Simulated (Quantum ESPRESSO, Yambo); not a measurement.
# Quasiparticle gap of InSe (GaSe-type monolayer) in Yambo, part 3 of 3

How does a plane-wave GW calculation on InSe (GaSe-type monolayer) run from the first input to the gap?

Quantum ESPRESSO 7.5 and Yambo 5.3.0; PBE and many-body steps on it, plane waves. Known limits of the many-body steps: not at the basis limit; no spin-orbit coupling.

So far. Step 3 (Bands along the symmetry lines): The gap is 1.386 eV, −0.008 eV from the run before at this level. Step 4 (Empty states on the mesh, 6×6×1 mesh, 123 bands): On this mesh the gap is 1.392 eV.

## 6. Screening and self-energy, 6×6×1 mesh, 123 bands, screening to 88.4 eV

G0W0 replaces the xc potential by the self-energy, built once from these orbitals. Only a window of levels is corrected, while the sums run over the empty bands that the input names.

This step: G0W0 on PBE, plane waves, norm-conserving pseudopotentials.

Input file gw1.in:

```
HF_and_locXC
gw0
dyson
ppa
em1d
rim_cut
rim_w
RandQpts= 3000000
RandGvec= 100 RL
CUTGeo= "slab z"
RandGvecW= 9 RL
EXXRLvcs= 104 Ry
VXCRLvcs= 416 Ry
Chimod= "HARTREE"
% BndsRnXp
 1 | 123 |
%
NGsBlkXp= 6.5 Ry
% LongDrXp
 1 | 1 | 0 |
%
% GbndRnge
 1 | 123 |
%
DysSolver= "n"
ExtendOut
PPAPntXp= 27.21138 eV
% QPkrange
 2 | 2 | 44 | 47 |
 1 | 1 | 44 | 47 |
%
```

The run is started by

```bash
OMP_NUM_THREADS=2 mpirun -n 4 yambo -F gw1.in -J gw1 -C gw1 > gw1.log
```

Output:

```text
 Yambo, version 5.3.0

 [02] CORE Variables Setup
 =========================

  [... cell, symmetries and grids as in the set-up ...]

  [02.05] Energies & Occupations
  ==============================

  [X] === General ===
  [X] Electronic Temperature                        :  0.000000  0.000000 [eV K]
  [X] Bosonic    Temperature                        :  0.000000  0.000000 [eV K]
  [X] Finite Temperature mode                       : no
  [X] El. density                                   :  0.32727E+24 [cm-3]
  [X] Fermi Level                                   :  0.099045 [eV]

  [X] === Gaps and Widths ===
  [X] Conduction Band Min                           :  1.391947 [eV]
  [X] Valence Band Max                              :  0.000000 [eV]
  [X] Filled Bands                                  :   45
  [X] Empty Bands                                   :   46  123
  [X] Direct Gap                                    :  1.457288 [eV]
  [X] Direct Gap localized at k                     :  1
  [X] Indirect Gap                                  :  1.391947 [eV]
  [X] Indirect Gap between kpts                     :  2  1
  [X] Last valence band width                       :  1.072218 [eV]
  [X] 1st conduction band width                     :  1.446375 [eV]

 [03] Transferred momenta grid and indexing
 ==========================================

 IBZ Q-points                                      :   7
 BZ  Q-points                                      :   36

 K/Q-points units:
 rlu = crystal or reduced units; cc = cartesian coordinates; iku = interal k-units

 Q [1]          [rlu]:  0.000000  0.000000  0.000000
 Q [2]          [rlu]: -0.10595E-16  0.16667       0.0000
 Q [3]          [rlu]: -0.21190E-16  0.33333       0.0000
 Q [4]          [rlu]:  0.31785E-16 -0.50000       0.0000
 Q [5]          [rlu]:  0.166667  0.166667  0.000000
 Q [6]          [rlu]:  0.166667  0.333333  0.000000
 Q [7]          [rlu]:  0.333333  0.333333  0.000000

 [04] Coloumb potential Random Integration (RIM)
 ===============================================

 Performing RIM of v_slab

  [04.01] RIM initialization
  ==========================

  * Diagonal components only detected *

  8 x (sBL volume)        :  0.029703 [a.u.]
  sBZ random points       :  3000000
  Points outside the sBZ  :  24001124
  RL volume               :  0.133662 [a.u.]
  Integrated volume       :  0.133655 [a.u.]

  [04.02] RIM integrals
  =====================

  Gamma point sphere radius             :  0.036752 [a.u.]
  Points outside the sphere             :  2398760
  [Int_sBZ(q=0) 1/q^2]*(Vol_sBZ)^(-1/3) =:  7.586785
                                 should be <:  7.795600

  Summary of Coulomb integrals for non-metallic bands |Q|[au] RIM/Bare

  Q [1] 0.100000E-4 0.973214 * Q [2] 0.156521 1.047072
  Q [5] 0.271103 1.036765 * Q [3] 0.313042 1.030425
  Q [6] 0.414116 1.019239 * Q [4] 0.469563 1.015575
  Q [7] 0.542205 1.011470
  Non-periodic chartesian directions : none
  Optical renormalization            :  35.90480 [au]
  Polarizability dimension           : length

 [05] Coloumb potential CutOffslab
 =================================

 Cut directionsZ
 Slab Cutoff:Z
 Symmetry test passed : yes

 [06] Dipoles
 ============

  [06.01] Setup: observables and procedures
  =========================================

  [WARNING] [x,Vnl] slows the Dipoles computation. To neglect it rename the ns.kb_pp file

 [07] Dynamic Dielectric Matrix (PPA)
 ====================================

 [WR./gw1//ndb.pp]---------------------------------------------------------------
  Brillouin Zone Q/K grids (IBZ/BZ)                :    7   36    7   36
  RL vectors                                       :   38697 [WF]
  Coulomb cutoff potential                         : slab z
  Electronic Temperature                           :  0.000000 [K]
  Bosonic    Temperature                           :  0.000000 [K]
  PPA    diel. fun.  energies                      : Perdew, Burke & Ernzerhof(X)+Perdew, Burke & Ernzerhof(C)
  wavefunctions                                    : Perdew, Burke & Ernzerhof(X)+Perdew, Burke & Ernzerhof(C)
  Global Gauge                                     : length
  X matrix size                                    :   407
  X band range                                     :    1  123
  X e/h energy range                               : -1.000000 -1.000000 [eV]
  X Time ordering                                  : R
  X Hxc Kernel                                     : HARTREE
  X Drude frequency                                :  0.000000  0.000000
  X poles                                          :  100.0000 [o/o]
  RL vectors in the sum                            :   38697
  [r,Vnl] included                                 : yes
  Field direction                                  :  0.707107E-5  0.707107E-5   0.00000
  BZ energy Double Grid                            : no
  BZ energy DbGd points                            : 0
  BZ Q point size factor                           : -1.000000
  X Optical Averaged directions                    : none

 [08] Local Exchange-Correlation + Non-Local Fock
 ================================================

 [VXC] Plane waves :  265847
 [EXS] Plane waves :   33345

 QP @ state[ 1 ] K range:  1  2
 QP @ state[ 1 ] b range:   44   47

 [xc] Functional : Perdew, Burke & Ernzerhof(X)+Perdew, Burke & Ernzerhof(C)
 [xc] LIBXC used to calculate xc functional
  PP Number of Atomic Species                      :  2
  NLCC RL compoments                               :  265847
  PP Number of Atomic Species                      :  2
  NLCC RL compoments                               :  265847

 [xc] E_xc :  -83.40820 [Ha]
      E_xc :  -166.8164 [Ry]

  Local XC kind (lXC) : Perdew, Burke & Ernzerhof(X)+Perdew, Burke & Ernzerhof(C)
  Non-Local XC kind (nlXC) : Hartree-Fock

  Corrections @ K [1] :  [eV]
 <44|nlXC|44> = -16.75753  0.18128E-17 <44|lXC|44> = -14.50830  0.37763E-15
 <45|nlXC|45> = -14.45576  0.10244E-16 <45|lXC|45> = -12.50034  0.000000
 <46|nlXC|46> = -9.127107  0.92389E-18 <46|lXC|46> = -12.19306  0.000000
 <47|nlXC|47> = -7.316414 -0.30739E-17 <47|lXC|47> = -11.04275  0.000000

  Corrections @ K [2] :  [eV]
 <44|nlXC|44> = -16.58252 -0.11020E-16 <44|lXC|44> = -14.22596  0.18882E-15
 <45|nlXC|45> = -14.69880  0.90979E-18 <45|lXC|45> = -12.75099 -0.35403E-16
 <46|nlXC|46> = -9.750457 -0.15293E-17 <46|lXC|46> = -13.22549  0.000000
 <47|nlXC|47> = -6.725367  0.11165E-17 <47|lXC|47> = -10.66267  0.000000

 [09] Dyson equation: Newton solver
 ==================================

  [09.01] RIM-W interpolation
  ===========================

  [WARNING] RIM-W works only for 2D semiconductors with slab cutoff
  Found compatible q grid: 2D
  q_min[ 1 ]:  0.16667      0.96930E-12   0.0000     [rlu]
   0.166667  0.083333  0.000000 [iku]
  q_min[ 2 ]:  0.10595E-16  0.16667       0.0000     [rlu]
   0.94150E-11  0.16667       0.0000     [iku]
  G-vectors :   9
  G-vectors loaded:   63
  Number of interpolated frequencies:  2

  Evaluating coefficients q = 0
  Evaluating coefficients q = 0

  [09.02] RIM-W integrals
  =======================

  8 x (sBL volume)        :  0.029703 [a.u.]
  sBZ random points       :  3000000
  Points outside the sBZ  :  24001124
  RL volume               :  0.133662 [a.u.]
  Integrated volume       :  0.133655 [a.u.]

  [09.03] RIM integrals
  =====================

  Comparison between head Wc = W - v averages: < Wc > [au] RIM-W/RIM

   < -Wc [Q = 1] > 0.274951E-1 0.324913E-4 * < -Wc [Q = 2] > 0.004405 0.004246
   < -Wc [Q = 3] > 0.828268E-3 0.814194E-3 * < -Wc [Q = 4] > 0.289120E-3 0.286246E-3
   < -Wc [Q = 5] > 0.001195 0.001172 * < -Wc [Q = 6] > 0.408675E-3 0.405116E-3
   < -Wc [Q = 7] > 0.199904E-3 0.198987E-3

  Comparison between head Wc = W - v averages: < Wc > [au] RIM-W/RIM

   < -Wc [G = 1,G`=0] > 0.274951E-1 0.324913E-4 * < -Wc [G = 2,G`=0] >-0.001768 0.000000
   < -Wc [G = 3,G`=0] >-0.001768 0.000000 * < -Wc [G = 4,G`=0] >-0.798130E-4  0.00000
   < -Wc [G = 5,G`=0] >-0.798130E-4  0.00000 * < -Wc [G = 6,G`=0] > 0.180376E-3  0.00000
   < -Wc [G = 7,G`=0] > 0.180376E-3  0.00000 * < -Wc [G = 8,G`=0] >-0.138794E-4  0.00000
   < -Wc [G = 9,G`=0] >-0.138794E-4  0.00000

 [10] G0W0 (W PPA)
 =================

 [  GW  ] Bands range     :    1  123
 [GW/PPA] G damping       :  0.100000 [eV]

 QP @ state[ 1 ] K range:  1  2
 QP @ state[ 1 ] b range:   44   47

  Sc/G bands                                       :    1  123
  Sc/G damping                                     :  0.100000 ev
  Sc bands terminator                              : no
  Sx RL components                                 :   33345

  QP @ state[ 1 ] K range                          :  1  2
  QP @ state[ 1 ] b range                          :   44   47
  GF energies kind                                 : Perdew, Burke & Ernzerhof(X)+Perdew, Burke & Ernzerhof(C)
  GF WF`s kind                                     : Perdew, Burke & Ernzerhof(X)+Perdew, Burke & Ernzerhof(C)
  Xs energies kind                                 : Perdew, Burke & Ernzerhof(X)+Perdew, Burke & Ernzerhof(C)
  Xs WF`s kind                                     : Perdew, Burke & Ernzerhof(X)+Perdew, Burke & Ernzerhof(C)

 [14] Game Over & Game summary
```

Hardware: 4 MPI ranks of Arm Neoverse V2, shared host.

This step gave:

| Property | Result |
| --- | --- |
| G0W0 gap on the points computed | 2.729 eV |
| starting gap on the mesh | 1.392 eV |
| k of the valence top | 0, 0.1667, 0 |
| k of the conduction bottom | 0, 0, 0 |
| least direct G0W0 gap on the computed points | 2.816 eV |
| Z at the valence top | 0.7725 |
| Z at the conduction bottom | 0.7875 |

The gap on the mesh goes from 1.39 eV to 2.73 eV, a correction of +1.34 eV.

Limits: finite bands, cutoff and mesh; no spin-orbit coupling. v1 is the top filled band, c1 the lowest empty one. Levels before and after the correction, in eV, zero at the valence-band top of each column:

```csv
,conduction bottom,valence top
Kohn-Sham,1.39,0.00
G0W0,2.73,0.00
```

```csv
,level,energy (eV)
Kohn-Sham,Γ v2,-0.524
Kohn-Sham,Γ v1,-0.065
Kohn-Sham,Γ c1,1.392
Kohn-Sham,Γ c2,2.607
Kohn-Sham,(0 0.167 0) v2,-0.782
Kohn-Sham,(0 0.167 0) v1,0.000
Kohn-Sham,(0 0.167 0) c1,2.303
Kohn-Sham,(0 0.167 0) c2,3.313
G0W0,Γ v2,-0.371
G0W0,Γ v1,-0.087
G0W0,Γ c1,2.729
G0W0,Γ c2,3.889
G0W0,(0 0.167 0) v2,-0.675
G0W0,(0 0.167 0) v1,0.000
G0W0,(0 0.167 0) c1,3.846
G0W0,(0 0.167 0) c2,4.609
```

## 7. Where the time went

Times are wall times on the hardware named with each run, good to a factor of about two.

```csv
step,time,memory (GiB)
ground state,99 s,2.9
bands along the symmetry lines,41 s,2.5
empty states on the mesh,55 s,2.1
```

## 8. Summary of results

```json
{
  "PBE gap": "1.39 eV, indirect",
  "G0W0 gap on the mesh": "2.73 eV",
  "GW settings": "6×6×1 mesh, 123 bands, screening to 88.4 eV, Godby-Needs plasmon pole",
  "known limits": "not at the basis limit; no spin-orbit coupling"
}
```

What this shows: G0W0 moves the gap on the mesh from 1.39 eV to 2.73 eV (+1.34 eV), with Z of 0.77 and 0.79 at the edges. Only 2 of the mesh's irreducible points were corrected, so a valley elsewhere could overtake. The dearest step here is «screening and self-energy». Against experiment, by G0W0@PBE: the direct gap of 2.82 eV lies −0.02 eV from the measured 2.84 ± 0.05 eV (exciton, 300 K, 2019). An exciton line or allowed optical edge lies below the quasiparticle gap by the binding energy; a forbidden edge can push the onset above it. The computed sheet is free-standing; a substrate or cover screens it further and lowers both gap and binding, while the exciton line moves little. The calculation has static nuclei and no excitons; a measured gap holds zero-point and thermal motion, which mostly lowers it. Bands and cutoff are finite, so the gap is not at the basis limit. The miss can reach some tenths of an eV and take either sign; the mesh is an error of its own. In the G0W0 run levels were corrected at 2 k points alone, so a gap called «on the mesh» is the least over those, and an edge elsewhere would be missed. The many-body steps are scalar-relativistic: spin-orbit coupling is not in them.

[Paths, hosts, dates, memory and timing lines, banners, echoed tables and standing remarks are left out of the program output.]

[Logs are printed without paths, hosts, clocks, repeated set-up lines and the standing remarks that a program may print on its own settings, such as how far it seeks lower states.]

[Runs of the session that timed out or met a known fault of the program may be left out.]

[Hosts, paths, dates, database ids (printed as entryN), source tags and the programs' standing remarks are cut or masked in the printed files.]
